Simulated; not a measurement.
## KF (model cell, started as layered BN type): from the cell to its phonons

Aim: the phonons of KF (model cell, started as layered BN type) at a cell relaxed beforehand at this level. After the zone centre comes a 3×3×2 q mesh on a 6×6×4 k mesh.

Main program and level: unnamed code; DFT PBE, scalar-relativistic, plane waves, PAW; PAW set soft_1.

The structure was built from a prototype and need not be the compound's stable phase.

**1. Starting point**

It takes space group P6_3/mmc (No. 194, hexagonal). Conventional cell: a = 4.549 Å, b = 4.549 Å, c = 5.373 Å, α = 90.00°, β = 90.00°, γ = 120.00°. Nearest to K lie 5 F at 2.63 to 2.69 Å. Nearest to F lie 5 K at 2.63 to 2.69 Å. Farther neighbours and most contacts between anions are not listed.

**2. Linear response at the zone centre**

The cell comes from relaxations at this level that are not shown. The zone centre comes first: it holds the modes that light can see, as far as symmetry allows. The response to a homogeneous field gives the Born charges and the dielectric tensor, and its change with displacement the Raman tensors.

File input.yaml:

```yaml
crystal:
  lattice:
    - [4.5488393868, -3.0409e-06, 0.0]
    - [-2.2744170599, 3.9394119871, 0.0]
    - [0.0, 0.0, 5.3728857049]
  atoms:
    - { symbol: K, position: [0.3333333333, 0.6666666667, 0.25] }
    - { symbol: K, position: [0.6666666667, 0.3333333333, 0.75] }
    - { symbol: F, position: [0.6666666667, 0.3333333333, 0.25] }
    - { symbol: F, position: [0.3333333333, 0.6666666667, 0.75] }
kpoints:
  mp_grid: { grid: [6, 6, 4] }
hamiltonian:
  xc: pbe
  pseudopotentials: { kind: paw, paw: { folder: soft_1 } }
scf:
  occupations: { method: fixed }
output:
  eigenvalues: true
phonons:
  method: dfpt
  dielectric: true
  rigid_motions: translations
  raman: true
```

Command:

```bash
dft run input.yaml --threads 4 --pin off --max-ram 10240MiB --backend cpu --events-out ev --progress --plain --runs-dir out
```

Numbers of over 12 decimals in the logs are rounded to 6 here.

Output:

```text
Engine: dft, x86_64-unknown-linux-gnu
Pseudopotentials: kind: paw
Pseudopotential: K, paw, valence charge 9, recommended cutoff 420 eV (normal), soft_1/K.paw
Pseudopotential: F, paw, valence charge 7, recommended cutoff 420 eV (normal), soft_1/F.paw
Functional definition: PBE
  parameter kappa = 0.804
  parameter beta = 0.066725
  exchange = pbe_x(kappa = kappa, mu = beta*pi^2/3)
  correlation = pbe_c(beta = beta)
Crystal: 4 atoms, lattice volume = 96.281 Å³
Basis set: ecut = 420 eV, 1859 PW (Γ), exchange–correlation on 64×64×72 points (8 copies of the dense FFT grid, shifted against one another)
Bands: 20, of which v1, the nominal top of the filled ones, is band 16 counted from 1 (15 counted from 0)
Symmetry: 24 space group operations
k-points: 47 of 144 (irreducible under 2 space group operations, time reversal used)
Non-local potential: K, projectors of the file, l = 0: 3, l = 1: 2, l = 2: 2
Non-local potential: F, projectors of the file, l = 0: 2, l = 1: 2, l = 2: 1
PAW form: soft (Blöchl's): semilocal exchange-correlation on the pseudo side does not see the compensation charge
PAW one-centre angular grid: K, 110 points (default); XC on 64 Gauss nodes
PAW one-centre angular grid: F, 110 points (default); XC on 64 Gauss nodes
Initial density: superposition of atomic densities (chi_scale 0.1, normalization cell, long waves kept (reshape's long-wave potential 0.00 eV rms))
Initial wavefunctions: pseudopotential atomic-orbital guess
Functional: x = pbe(κ = 0.804, μ = 0.219515), c = pbe(β = 0.066725)
SCF iter   1: F=—  HF=-4703.663130 eV  |F-HF|=—  |Δ(HF+E_count)|=         —  Δρ=1.75e-1  dr2=2.59e1  ethr=3.10e-3  ⟨swp⟩=4.4  Hψ=4306  notcnv=0  defer=69
preconditioner: auto → Resta (q_TF=auto, 2.271 Å⁻¹)  ε∞=2.9  [insulator: Δε(μ)=1.554 eV  Ē_g=14.712 eV  n_scr=20 (ndim 8)  ℏωp=20.0 eV  f_vac=0.003  ε∞_Penn≈2.9]
SCF iter   2: F=—  HF=-4698.816271 eV  |F-HF|=—  |Δ(HF+E_count)|=    4.85e0  Δρ=9.48e-2  dr2=5.14e0  ethr=3.10e-3  ⟨swp⟩=4.0  Hψ=2791  notcnv=0  defer=79
SCF iter   3: F=—  HF=-4697.543188 eV  |F-HF|=—  |Δ(HF+E_count)|=    1.27e0  Δρ=2.14e-2  dr2=5.56e-1  ethr=3.10e-3  ⟨swp⟩=2.0  Hψ=1736  notcnv=0  defer=52
SCF iter   4: F=—  HF=-4697.459245 eV  |F-HF|=—  |Δ(HF+E_count)|=   8.39e-2  Δρ=8.74e-3  dr2=7.46e-2  ethr=1.74e-3  ⟨swp⟩=2.1  Hψ=1729  notcnv=0  defer=75
SCF iter   5: F=—  HF=-4697.470518 eV  |F-HF|=—  |Δ(HF+E_count)|=   1.13e-2  Δρ=2.25e-3  dr2=5.17e-3  ethr=2.33e-4  ⟨swp⟩=3.0  Hψ=1449  notcnv=0  defer=88
SCF iter   6: F=—  HF=-4697.473576 eV  |F-HF|=—  |Δ(HF+E_count)|=   3.06e-3  Δρ=5.57e-4  dr2=4.98e-4  ethr=1.62e-5  ⟨swp⟩=3.1  Hψ=1589  notcnv=0  defer=94
SCF iter   7: F=—  HF=-4697.474002 eV  |F-HF|=—  |Δ(HF+E_count)|=   4.26e-4  Δρ=1.82e-4  dr2=3.78e-5  ethr=1.56e-6  ⟨swp⟩=3.0  Hψ=1444  notcnv=0  defer=94
SCF iter   8: F=—  HF=-4697.474004 eV  |F-HF|=—  |Δ(HF+E_count)|=   1.74e-6  Δρ=1.67e-5  dr2=5.24e-7  ethr=1.18e-7  ⟨swp⟩=2.0  Hψ=1332  notcnv=0  defer=66
SCF iter   9: F=—  HF=-4697.474003 eV  |F-HF|=—  |Δ(HF+E_count)|=   4.07e-7  Δρ=3.54e-6  dr2=1.56e-8  ethr=1.64e-9  ⟨swp⟩=2.0  Hψ=1230  notcnv=0  defer=22
SCF iter  10: F=-4697.474003 eV  HF=-4697.474003 eV  |F-HF|=1.73e-10  |Δ(HF+E_count)|=  7.77e-10  Δρ=1.66e-7  dr2=2.44e-11  ethr=1.00e-12  ⟨swp⟩=8.5  Hψ=7195  notcnv=0
SCF 1 converged in 10 iterations: F = -4697.474003 eV  dr2 = 2.44e-11
  greatest PAW one-centre occupation: 0.987 electrons in one spin orbital (limit 2), on the K atom at site 1 (counted from 0), in its partial waves of l = 0
DFPT response loops at Γ: preconditioner auto → none (the input reference at scf.mixing.eps_inf says where Resta's filter doesn't serve); β = 0.50; Broyden in place of MSR1
── the response to a field inside a basis, on 6×6×4 k-points: an SCF that follows is theirs, and a resumed run solves both again ──
Bands: 17, of which v1, the nominal top of the filled ones, is band 16 counted from 1 (15 counted from 0)
k-points: 24 of 144 (irreducible under 8 space group operations)
Initial density: handed on by an earlier stage of this run
Initial wavefunctions: pseudopotential atomic-orbital guess (no wavefunctions were taken with the density)
Eigensolver: Dense (24 Hₖ)
SCF iter   1: F=—  HF=-4697.470492 eV  |F-HF|=—  |Δ(HF+E_count)|=         —  Δρ=2.25e-4  dr2=1.07e-5  ethr=1.00e-1
preconditioner: auto → Resta (q_TF=auto, 2.271 Å⁻¹)  ε∞=3.1  [insulator: Δε(μ)=5.540 eV  Ē_g=13.930 eV  n_scr=20 (ndim 8)  ℏωp=20.0 eV  f_vac=0.274  ε∞_Penn≈3.1]
SCF iter   2: F=—  HF=-4697.470490 eV  |F-HF|=—  |Δ(HF+E_count)|=   1.75e-6  Δρ=7.84e-5  dr2=3.53e-6  ethr=3.33e-8
SCF iter   3: F=—  HF=-4697.470490 eV  |F-HF|=—  |Δ(HF+E_count)|=   2.43e-7  Δρ=4.50e-5  dr2=4.47e-7  ethr=1.10e-8
SCF iter   4: F=—  HF=-4697.470490 eV  |F-HF|=—  |Δ(HF+E_count)|=   2.10e-8  Δρ=1.96e-6  dr2=3.31e-9  ethr=1.40e-9
SCF iter   5: F=—  HF=-4697.470490 eV  |F-HF|=—  |Δ(HF+E_count)|=  3.04e-10  Δρ=2.91e-7  dr2=1.79e-10  ethr=1.03e-11
SCF iter   6: F=-4697.470490 eV  HF=-4697.470490 eV  |F-HF|=6.37e-12  |Δ(HF+E_count)|=  4.37e-11  Δρ=9.51e-8  dr2=1.17e-11  ethr=1.00e-12
SCF 1 converged in 6 iterations: F = -4697.470490 eV  dr2 = 1.17e-11
DFPT response loops at Γ: mixed as the last ones told, above
DFPT response loops at Γ: mixed as the last ones told, above
DFPT response loops at Γ: mixed as the last ones told, above
SCF converged after 10 iterations
Free energy (F): -4697.474003 eV
Harris-Foulkes:  -4697.474003 eV  (|F-HF|=1.73e-10)
Internal energy: -4697.474003 eV  (E = F + TS)
E sigma→0 (E₀):  -4697.474003 eV
Fermi energy:    -0.059895 eV
--- Per-component energies (eV) ---
  E_band       = -302.159651
  E_kinetic    = 907.110372
  E_local      = -2663.820116  (includes V_loc(G=0)·N_el)
  E_nonlocal   = 199.213319
  E_hartree    = 995.277896
  E_xc         = -427.412535
  E_vxc        = -531.504996  (∫ρ·V_xc dr)
  E_paw        = -1973.532517  (= ΣΔE_a)
  E_vpaw       = -203.715458  (= ΣTr[D̂ρ^β])
  E_aug_tail   = 0.001385  (compensation charges beyond the density's cutoff)
  E_ewald      = -1734.311808
  E_smearing   = -0.000000  (= −TS)
  E_closure    = -0.000000  (closes the sum)
  Σ components = -4697.474003   (vs F -4697.474003, Δ=0.00e0)
--- Band table (eV; the first three rows and the last of 47) ---
  k-point 0: bands = [... 12 lower, -0.3350, -0.3350, -0.2403, -0.0599, 5.1835, 9.5984, 10.3161, 10.3161]
  k-point 1: bands = [... 12 lower, -0.3517, -0.3482, -0.3482, -0.2808, 5.6378, 8.2941, 10.3457, 10.3457]
  k-point 2: bands = [... 12 lower, -0.3617, -0.3617, -0.3617, -0.3617, 6.7613, 6.7613, 10.6824, 10.6824]
  k-point 46: bands = [... 12 lower, -0.2947, -0.2639, -0.2476, -0.1767, 7.2380, 8.3353, 9.3872, 10.1822]
--- Phonons (Γ-DFPT): 4 representative perturbations + reference, on 47 of 144 k-points (Σ response iterations 14) ---
  k mesh reduced under 2 symmetry operations, with k and −k counted as one. Each operation leaves every solved perturbation unchanged. A smaller set is not considered because the run solves the response to a homogeneous field
  ASR residual: 4.307e-4 → 0.000e0 eV/Å²; symmetrization residual: 7.472e-5 eV/Å²
  ASR residual per site (eV/Å²): 4.31e-4 4.31e-4 2.12e-4 2.12e-4
  Γ frequencies (cm⁻¹): 0.00 0.00 0.00 91.29 91.29 154.61 171.97 192.85 192.85 194.68 194.75 194.75
  ε∞ (high-frequency dielectric tensor):
        1.769594     0.000000     0.000000
        0.000000     1.769594     0.000000
        0.000000    -0.000000     1.807316
  ε⁰ (static dielectric tensor: ions relaxed, cell fixed):
        4.138565     0.000000     0.000000
        0.000000     4.138565    -0.000000
        0.000000    -0.000000     5.381908
  ε⁰ − ε∞ (ionic part):
        2.368970    -0.000000     0.000000
       -0.000000     2.368970    -0.000000
        0.000000    -0.000000     3.574592
  softest optical mode at Γ: 91.29 cm⁻¹; the repairs (sum rule, projections) moved no ω² at Γ by more than (3.98 cm⁻¹)²
  Born effective charges Z* (e; rows j = field, columns β = displacement):
    site 0:
         1.06013    0.00000    0.00000
         0.00000    1.06013   -0.00000
         0.00000    0.00000    1.14996
    site 1:
         1.06013    0.00000   -0.00000
         0.00000    1.06013   -0.00000
        -0.00000   -0.00000    1.14996
    site 2:
        -1.06013   -0.00000    0.00000
        -0.00000   -1.06013    0.00000
         0.00000    0.00000   -1.14996
    site 3:
        -1.06013   -0.00000   -0.00000
        -0.00000   -1.06013    0.00000
        -0.00000    0.00000   -1.14996
  Z* charge neutrality: 1.465e-5 e pre-enforcement
  k-mesh period / interband length: 21.5 Å / 0.93 Å = 23.06 at k = (0.0000, 0.0000, 0.0000), direct gap 5.243 eV — 14 or more, which is no proof of convergence
  Raman tensors (in the event stream and the table raman_tensors.tsv): an entry may err by 4.6e-4 Å², one of the second-order susceptibility by 3.0e-21 pm/V (basis, points and sum rule); their sum over the sites missed zero by 3.886e-16 Å² ahead of its enforcement
  optical modes at Γ without the LO–TO term, one row a degenerate level:
      ω (cm⁻¹)  modes    IR ((D/Å)²/amu)  static Raman (Å⁴/amu)  depolarisation
         91.29      2             0.0000                 0.0215           0.750
        154.61      1             0.0000                 0.0000               —
        171.97      1             4.7724                 0.0000               —
        192.85      2             0.0000                 1.3971           0.750
        194.68      1             0.0000                 0.0000               —
        194.75      2             8.1118                 0.0000               —
  optical modes at Γ + LO–TO along q̂ = [1.0000, 0.0000, 0.0000]:
      ω (cm⁻¹)  modes    IR ((D/Å)²/amu)  static Raman (Å⁴/amu)  depolarisation
         91.29      2             0.0000                 0.0215           0.750
        154.61      1             0.0000                 0.0000               —
        171.97      1             4.7724                 0.0000               —
        192.85      2             0.0000                 1.3971           0.750
        194.68      1             0.0000                 0.0000               —
        194.75      1             4.0559                 0.0000               —
        297.83      1             4.0559                 0.0000               —
  optical modes at Γ + LO–TO along q̂ = [0.0000, 1.0000, 0.0000]:
      ω (cm⁻¹)  modes    IR ((D/Å)²/amu)  static Raman (Å⁴/amu)  depolarisation
         91.29      2             0.0000                 0.0215           0.750
        154.61      1             0.0000                 0.0000               —
        171.97      1             4.7724                 0.0000               —
        192.85      2             0.0000                 1.3971           0.750
        194.68      1             0.0000                 0.0000               —
        194.75      1             4.0559                 0.0000               —
        297.83      1             4.0559                 0.0000               —
  optical modes at Γ + LO–TO along q̂ = [0.0000, 0.0000, 1.0000]:
      ω (cm⁻¹)  modes    IR ((D/Å)²/amu)  static Raman (Å⁴/amu)  depolarisation
         91.29      2             0.0000                 0.0215           0.750
        154.61      1             0.0000                 0.0000               —
        192.85      2             0.0000                 1.3971           0.750
        194.68      1             0.0000                 0.0000               —
        194.75      2             8.1118                 0.0000               —
        296.77      1             4.7724                 0.0000               —
```

The job ended after 52 s (4 threads of Intel Xeon Platinum 8488C (Sapphire Rapids), shared host; peak memory 1.1 GiB).

A gap read on the k-mesh alone can miss the band edges.

This step gave:

```
gap on the k-mesh                                       : 5.243 eV
volume per atom                                         : 24.07 Å³
sum-rule residual before enforcement                    : 4.31e-4 eV/Å²
miss of the charge sum rule                             : 1.47e-5 e
point group                                             : 6/mmm
highest optical mode at the zone centre (no LO-TO term) : 194.8 cm⁻¹
lowest optical zone-centre mode                         : 91.29 cm⁻¹
mean high-frequency dielectric constant                 : 1.782
largest Born charge (third of the trace)                : 1.090 e
mean static dielectric constant                         : 4.553
top of the zone-centre spectrum with the field          : 297.8 cm⁻¹
```

Without the LO-TO term. Patterns of degenerate modes are one choice out of their space. Modes at Γ, with each element's share of the kinetic energy:

```
mode  frequency (cm⁻¹)  symmetry  K %  F %
   1               0.0  acoustic   67   33
   2               0.0  acoustic   67   33
   3               0.0  acoustic   67   33
   4              91.3       E2g   71   29
   5              91.3       E2g   71   29
   6             154.6       B1g   87   13
   7             172.0       A2u   33   67
   8             192.8       E2g   29   71
   9             192.8       E2g   29   71
  10             194.7       B1g   13   87
  11             194.8       E1u   33   67
  12             194.8       E1u   33   67
```

Displacements in mode 4 (91.3 cm⁻¹), the largest set to 1:
```
K1   1.00  0.00  0.00
K2  -1.00  0.00  0.00
F3   0.93  0.00  0.00
F4  -0.93  0.00  0.00
```

Displacements in mode 12 (194.8 cm⁻¹), the largest set to 1:
```
K1  -0.49  0.00  0.00
K2  -0.49  0.00  0.00
F3   1.00  0.01  0.00
F4   1.00  0.01  0.00
```

Optical modes at the zone centre, without and with the macroscopic field of the longitudinal modes; each column is sorted by frequency, so a row need not hold one and the same mode. Modes with and without the field, by row:

```csv
rank among optical modes,no field (cm⁻¹),"q along (1, 0, 0) (cm⁻¹)","q along (0, 0, 1) (cm⁻¹)"
1,91.3,91.3,91.3
2,91.3,91.3,91.3
3,154.6,154.6,154.6
4,172,172,192.8
5,192.8,192.8,192.8
6,192.8,192.8,194.7
7,194.7,194.7,194.8
8,194.8,194.8,194.8
9,194.8,297.8,296.8
```

Born charge (rows field, columns displacement) (e), principal values of the symmetric part by kind of site:

```
atom  atoms with these values    low  middle   high   mean
  K1                        2   1.06    1.06   1.15   1.09
  F3                        2  -1.15   -1.06  -1.06  -1.09
```

In full for K1:

```
1.06 0.00 0.00
0.00 1.06 0.00
0.00 0.00 1.15
```

High-frequency dielectric tensor:

```
1.77 0.00 0.00
0.00 1.77 0.00
0.00 0.00 1.81
```

Static dielectric tensor (ions relaxed, fixed cell):

```
4.14 0.00 0.00
0.00 4.14 0.00
0.00 0.00 5.38
```

Transverse modes. Infrared lines, with heights relative to the strongest:

| position (cm⁻¹) | lines merged | relative intensity |
| --- | --- | --- |
| 91 | 1 | 0.0 |
| 155 | 1 | 0.0 |
| 172 | 1 | 59 |
| 193 | 1 | 0.0 |
| 195 | 2 | 100 |

Activity x (w_L - w)^4 (n + 1)/w, 532 nm, 300 K; modes without the macroscopic field alone. Lines of the Raman spectrum (strongest = 100):

```
position (cm⁻¹)  lines merged  relative intensity
             91             1                 5.7
            155             1                 0.0
            172             1                 0.0
            193             1                 100
            195             2                 0.0
```

Before it was imposed, the acoustic sum rule was missed by 4.3e-4 eV/Å² and the charge sum rule by 1.5e-5 e. Small misses are needed for a sound result but don't prove that mesh and cutoff are converged. The lowest optical mode is real, 91.3 cm⁻¹.

(Part 1 of 2 ends here.)

[Logs are printed without paths, hosts, clocks, repeated set-up lines and the standing remarks that a program may print on its own settings, such as how far it seeks lower states.]

[Hosts, paths, dates, database ids (printed as entryN), source tags and the programs' standing remarks are cut or masked in the printed files.]
